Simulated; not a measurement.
# LaLuN2 (built on the sites of a database entry of LaN): from the cell to its phonons, part 2 of 3

Wanted: phonon frequencies of LaLuN2 (built on the sites of a database entry of LaN) and what follows from them.

DFT PBEsol, scalar-relativistic, plane waves, PAW.

So far. Step 4 (Tight relaxation): The largest force component left is 0.65 meV/Å and the pressure is -0.005 GPa, within the tolerances set. The cell now holds 16.16 Å³/atom. The relaxed cell has a = 4.271, c = 3.544 Å (conventional setting).

The structure was built from a prototype and need not be the compound's stable phase.

## Step 5: Linear response at the zone centre

The zone centre comes first: it holds the modes that light can see, as far as symmetry allows. The response to a homogeneous field gives the Born charges and the dielectric tensor, and its change with displacement the Raman tensors.

The input, input.yaml:

```yaml
crystal:
  lattice:
    - [4.2711669092, 0.0, 0.0]
    - [0.0, 4.2711669092, 0.0]
    - [0.0, 0.0, 3.5439062354]
  atoms:
    - { symbol: Lu, position: [0.5, 0.0, 0.2184019494] }
    - { symbol: La, position: [0.0, 0.5, 0.715326591] }
    - { symbol: "N", position: [0.5, 0.5, 0.0331357298] }
    - { symbol: "N", position: [0.0, 0.0, 0.0331357298] }
kpoints:
  mp_grid: { grid: [8, 8, 8] }
hamiltonian:
  xc: pbesol
scf:
  occupations: { method: fixed }
output:
  eigenvalues: true
phonons:
  method: dfpt
  dielectric: true
  rigid_motions: translations
  raman: true
```

The run is started by

```sh
$ dft run input.yaml --threads 8 --pin off --max-ram 14336MiB --backend cpu --events-out ev --progress --plain --runs-dir out
```

Numbers of over 12 decimals in the logs are rounded to 6 here.

Output:

```text
[...]
Crystal: 4 atoms, lattice volume = 64.651 Å³
Basis set: ecut = 420 eV, 1259 PW (Γ), exchange–correlation on 60×60×48 points (8 copies of the dense FFT grid, shifted against one another)
Bands: 28, of which v1, the nominal top of the filled ones, is band 23 counted from 1 (22 counted from 0)
Symmetry: 8 space group operations
k-points: 260 of 512 (irreducible under 1 space group operation, time reversal used)
[...]
SCF iter   1: F=—  HF=-21534.873858 eV  |F-HF|=—  |Δ(HF+E_count)|=         —  Δρ=1.25e-2  dr2=1.02e-1  ethr=1.77e-3  ⟨swp⟩=5.4  Hψ=31349  notcnv=0  defer=476
[...]
SCF iter  11: F=-21534.850147 eV  HF=-21534.850147 eV  |F-HF|=3.64e-12  |Δ(HF+E_count)|=  7.28e-12  Δρ=1.45e-7  dr2=8.74e-12  ethr=1.00e-12  ⟨swp⟩=7.9  Hψ=48690  notcnv=0
SCF 1 converged in 11 iterations: F = -21534.850147 eV  dr2 = 8.74e-12
[...]
DFPT response loops at Γ: preconditioner auto → Resta (q_TF=auto, 2.578 Å⁻¹)  ε∞=10.3 (no band partly filled); β = 1.00, the filter's whole step (`scf.mixing.beta` (0.50) is not read by the response loops at its default; to damp them type it under 1.00, their step now; it binds the ground state too); Broyden in place of MSR1
── the response to a field inside a basis, on 14×14×10 k-points: an SCF that follows is theirs, and a resumed run solves both again ──
Bands: 24, of which v1, the nominal top of the filled ones, is band 23 counted from 1 (22 counted from 0)
k-points: 140
[...]
Eigensolver: Dense (140 Hₖ)
SCF iter   1: F=—  HF=-21534.845757 eV  |F-HF|=—  |Δ(HF+E_count)|=         —  Δρ=2.69e-4  dr2=7.16e-6  ethr=1.00e-1
[...]
SCF iter   8: F=-21534.845763 eV  HF=-21534.845763 eV  |F-HF|=3.64e-12  |Δ(HF+E_count)|=  2.91e-11  Δρ=9.32e-8  dr2=7.16e-12  ethr=1.00e-12
SCF 1 converged in 8 iterations: F = -21534.845763 eV  dr2 = 7.16e-12
[...]
WARN: field response: ε∞ stands inside a basis, on 14×14×10 points; the force constants stand on the 8×8×8 k-mesh, whose period is 8.93 times the interband length at k = (0.0000, 0.0000, 0.0000), direct gap 0.691 eV, under 14: take them and everything formed from them as unconverged, and compare with a denser kpoints.mp_grid
SCF converged after 11 iterations
Free energy (F): -21534.850147 eV
[...]
Internal energy: -21534.850147 eV  (E = F + TS)
E sigma→0 (E₀):  -21534.850147 eV
Fermi energy:    13.669528 eV
[...]
--- Band table (eV; the first three rows and the last of 260) ---
  k-point 0: bands = [... 19 lower, 11.9860, 12.5523, 13.5394, 13.5394, 14.2300, 15.4067, 16.8628, 17.1509, ... 1 higher]
  k-point 1: bands = [... 19 lower, 11.8398, 12.1824, 13.3676, 13.3676, 14.5221, 15.5295, 17.0587, 17.3676, ... 1 higher]
  k-point 2: bands = [... 19 lower, 11.4834, 11.4834, 13.0345, 13.0345, 15.4685, 15.8658, 17.6067, 17.6667, ... 1 higher]
  k-point 259: bands = [... 19 lower, 11.9674, 12.0329, 12.0501, 12.7120, 14.6923, 17.1191, 17.1191, 17.5205, ... 1 higher]
--- Phonons (Γ-DFPT): 7 representative perturbations + reference, on 260 of 512 k-points (Σ response iterations 25) ---
  k mesh reduced under 1 symmetry operation, with k and −k counted as one. Each operation leaves every solved perturbation unchanged. A smaller set is not considered because the run solves the response to a homogeneous field
  ASR residual: 2.847e-5 → 0.000e0 eV/Å²; symmetrization residual: 1.051e-5 eV/Å²
  ASR residual per site (eV/Å²): 2.58e-5 2.85e-5 2.42e-5 2.42e-5
  Γ frequencies (cm⁻¹): 0.00 0.00 0.00 146.07 159.76 159.76 195.18 322.06 322.06 346.92 494.83 494.83
  ε∞ (high-frequency dielectric tensor):
       14.019328     0.000000    -0.000000
        0.000000    14.019328     0.000000
       -0.000000     0.000000     8.040652
  ε⁰ (static dielectric tensor: ions relaxed, cell fixed):
       38.305368    -0.000000    -0.000000
       -0.000000    38.305368    -0.000000
       -0.000000    -0.000000    13.398790
  ε⁰ − ε∞ (ionic part):
       24.286040    -0.000000    -0.000000
       -0.000000    24.286040    -0.000000
       -0.000000    -0.000000     5.358138
  softest optical mode at Γ: 146.07 cm⁻¹; the repairs (sum rule, projections) moved no ω² at Γ by more than (1.71 cm⁻¹)²
  Born effective charges Z* (e; rows j = field, columns β = displacement):
    site 0:
         5.02902    0.00000   -0.00000
         0.00000    5.02902    0.00000
        -0.00000    0.00000    1.62520
    site 1:
         4.28838    0.00000   -0.00000
         0.00000    4.28838    0.00000
        -0.00000    0.00000    2.96486
    site 2:
        -4.61298    0.00000   -0.00000
         0.00000   -4.70442    0.00000
        -0.00000    0.00000   -2.29503
    site 3:
        -4.70442    0.00000    0.00000
         0.00000   -4.61298    0.00000
         0.00000    0.00000   -2.29503
  Z* charge neutrality: 6.433e-3 e pre-enforcement
  solved inside a basis spanned on kpoints, on 14×14×10 k-points transformed towards the longest dipole: ε∞ is read to err by 5.7e-2, Z* by 3.2e-2 e (field_mesh: kpoints solves on kpoints); Z* is corrected for what the basis lacks
  Raman tensors (in the event stream and the table raman_tensors.tsv): an entry may err by 3.7e1 Å², one of the second-order susceptibility by 1.5e2 pm/V (basis, points and sum rule); their sum over the sites missed zero by 2.151e-3 Å² ahead of its enforcement
  optical modes at Γ without the LO–TO term, one row a degenerate level:
      ω (cm⁻¹)  modes    IR ((D/Å)²/amu)  static Raman (Å⁴/amu)  depolarisation
        146.07      1             0.0837               433.3868           0.199
        159.76      2             0.0145                 2.3345           0.750
        195.18      1             0.0000                23.2535           0.750
        322.06      2           150.3704               400.3405           0.750
        346.92      1            19.0755              4512.4923           0.038
        494.83      2             5.3976               193.3256           0.750
  optical modes at Γ + LO–TO along q̂ = [1.0000, 0.0000, 0.0000]:
      ω (cm⁻¹)  modes    IR ((D/Å)²/amu)  static Raman (Å⁴/amu)  depolarisation
        146.07      1             0.0837               433.3868           0.199
        159.76      1             0.0073                 1.1673           0.750
        159.77      1             0.0007                 1.7067           0.750
        195.18      1             0.0000                23.2535           0.750
        322.06      1            75.1852               200.1703           0.750
        346.92      1            19.0755              4512.4923           0.038
        478.88      1            11.3245                 2.5099           0.750
        494.83      1             2.6988                96.6628           0.750
        550.04      1            66.5661              1301.7354           0.750
  optical modes at Γ + LO–TO along q̂ = [0.0000, 1.0000, 0.0000]:
      ω (cm⁻¹)  modes    IR ((D/Å)²/amu)  static Raman (Å⁴/amu)  depolarisation
        146.07      1             0.0837               433.3868           0.199
        159.76      1             0.0073                 1.1673           0.750
        159.77      1             0.0007                 1.7067           0.750
        195.18      1             0.0000                23.2535           0.750
        322.06      1            75.1852               200.1703           0.750
        346.92      1            19.0755              4512.4923           0.038
        478.88      1            11.3245                 2.5099           0.750
        494.83      1             2.6988                96.6628           0.750
        550.04      1            66.5661              1301.7354           0.750
  optical modes at Γ + LO–TO along q̂ = [0.0000, 0.0000, 1.0000]:
      ω (cm⁻¹)  modes    IR ((D/Å)²/amu)  static Raman (Å⁴/amu)  depolarisation
        146.72      1             0.0260               440.1788           0.195
        159.76      2             0.0145                 2.3345           0.750
        195.18      1             0.0000                23.2535           0.750
        322.06      2           150.3704               400.3405           0.750
        445.84      1            19.1332             13009.1088           0.042
        494.83      2             5.3976               193.3256           0.750
```

Wall time 4 min (8 threads of Intel Xeon Platinum 8259CL at 2.50GHz (Skylake/Cascade Lake), shared host); peak memory 3 GiB; 29 min of CPU time.

This step gave:

```yaml
sum_rule_residual_before_enforcement: 2.85e-5 eV/Å²
miss_of_the_charge_sum_rule: 0.006433 e
estimated_error_of_the_dielectric_tensor: 0.05656
estimated_error_of_the_born_charges: 0.03225 e
point_group: 4mm
highest_optical_mode_at_the_zone_centre_no_lo_to_term: 494.8 cm⁻¹
lowest_optical_zone_centre_mode: 146.1 cm⁻¹
mean_high_frequency_dielectric_constant: 12.03
largest_born_charge_third_of_the_trace: 3.894 e
mean_static_dielectric_constant: 30.00
top_of_the_zone_centre_spectrum_with_the_field: 550.0 cm⁻¹
```

Without the LO-TO term. Patterns of degenerate modes are one choice out of their space. The modes at Γ (shares of kinetic energy by element, %):

| mode | frequency (cm⁻¹) | symmetry | Lu % | La % | N % |
| --- | --- | --- | --- | --- | --- |
| 1 | 0.0 | acoustic | 51 | 41 | 8 |
| 2 | 0.0 | acoustic | 51 | 41 | 8 |
| 3 | 0.0 | acoustic | 51 | 41 | 8 |
| 4 | 146.1 | A1 | 46 | 54 | 0 |
| 5 | 159.8 | E | 45 | 55 | 0 |
| 6 | 159.8 | E | 45 | 55 | 0 |
| 7 | 195.2 | B1 | 0 | 0 | 100 |
| 8 | 322.1 | E | 4 | 4 | 92 |
| 9 | 322.1 | E | 4 | 4 | 92 |
| 10 | 346.9 | A1 | 3 | 5 | 92 |
| 11 | 494.8 | E | 0 | 0 | 100 |
| 12 | 494.8 | E | 0 | 0 | 100 |

Displacements in mode 4 (146.1 cm⁻¹), the largest set to 1:
```
Lu1  0.00  0.00 -0.82
La2  0.00  0.00  1.00
N3   0.00  0.00  0.15
N4   0.00  0.00  0.15
```

Displacements in mode 5 (159.8 cm⁻¹), the largest set to 1:
```
Lu1 -0.23 -0.80  0.00
La2  0.28  1.00  0.00
N3   0.04 -0.04  0.00
N4  -0.01  0.15  0.00
```

Optical modes at the zone centre, without and with the macroscopic field of the longitudinal modes; each column is sorted by frequency, so a row need not hold one and the same mode. Modes with and without the field, by row:

| rank among optical modes | no field (cm⁻¹) | q along (1, 0, 0) (cm⁻¹) | q along (0, 0, 1) (cm⁻¹) |
| --- | --- | --- | --- |
| 1 | 146.1 | 146.1 | 146.7 |
| 2 | 159.8 | 159.8 | 159.8 |
| 3 | 159.8 | 159.8 | 159.8 |
| 4 | 195.2 | 195.2 | 195.2 |
| 5 | 322.1 | 322.1 | 322.1 |
| 6 | 322.1 | 346.9 | 322.1 |
| 7 | 346.9 | 478.9 | 445.8 |
| 8 | 494.8 | 494.8 | 494.8 |
| 9 | 494.8 | 550 | 494.8 |

Born charge (rows field, columns displacement) (e), principal values of the symmetric part by kind of site:

| atom | atoms with these values | low | middle | high | mean |
| --- | --- | --- | --- | --- | --- |
| Lu1 | 1 | 1.63 | 5.03 | 5.03 | 3.89 |
| La2 | 1 | 2.96 | 4.29 | 4.29 | 3.85 |
| N3 | 2 | -4.70 | -4.61 | -2.29 | -3.87 |

In full for Lu1:

```
5.03 0.00 0.00
0.00 5.03 0.00
0.00 0.00 1.63
```

High-frequency dielectric tensor:

```
14.02  0.00  0.00
 0.00 14.02  0.00
 0.00  0.00  8.04
```

Static dielectric tensor (ions relaxed, fixed cell):

```
38.31  0.00  0.00
 0.00 38.31  0.00
 0.00  0.00 13.40
```

Transverse modes. Lines of the infrared spectrum (strongest = 100):

| position (cm⁻¹) | label | relative intensity |
| --- | --- | --- |
| 146 | A1 | 0.1 |
| 160 | E | 0.0 |
| 195 | B1 | 0.0 |
| 322 | E | 100 |
| 347 | A1 | 13 |
| 495 | E | 3.6 |

Activity x (w_L - w)^4 (n + 1)/w, 532 nm, 300 K; the tensors are static ones, while 532 nm light lies above the computed direct gap, where resonance would change the heights; modes without the macroscopic field alone. Raman lines, with heights relative to the strongest:

| position (cm⁻¹) | label | relative intensity |
| --- | --- | --- |
| 146 | A1 | 38 |
| 160 | E | 0.2 |
| 195 | B1 | 1.3 |
| 322 | E | 10 |
| 347 | A1 | 100 |
| 495 | E | 2.6 |

Static second-order susceptibility (pm/V), twice the coefficient d of second-harmonic generation. Second order susceptibility, by row:

| field along | xx | yy | zz | yz | xz | xy |
| --- | --- | --- | --- | --- | --- | --- |
| x | 0 | 0 | 0 | 0 | 266.1 | 0 |
| y | 0 | 0 | 0 | 266.1 | 0 | 0 |
| z | 266.1 | 266.1 | 81.64 | 0 | 0 | 0 |

Before it was imposed, the acoustic sum rule was missed by 2.8e-5 eV/Å² and the charge sum rule by 0.0064 e. Small misses are needed for a sound result but don't prove that mesh and cutoff are converged. The lowest optical mode is real, 146 cm⁻¹.

The log warns of the k mesh: “the force constants stand on the 8×8×8 k-mesh, whose period is 8.93 times the interband length at k = (0.0000, 0.0000, 0.0000), direct gap 0.691 eV, under 14: take them and everything formed from them as unconverged”.

(Part 2 of 3 ends here.)

[Logs are printed without paths, hosts, clocks, repeated set-up lines and the standing remarks that a program may print on its own settings, such as how far it seeks lower states.]

[Hosts, paths, dates, database ids (printed as entryN), source tags and the programs' standing remarks are cut or masked in the printed files.]
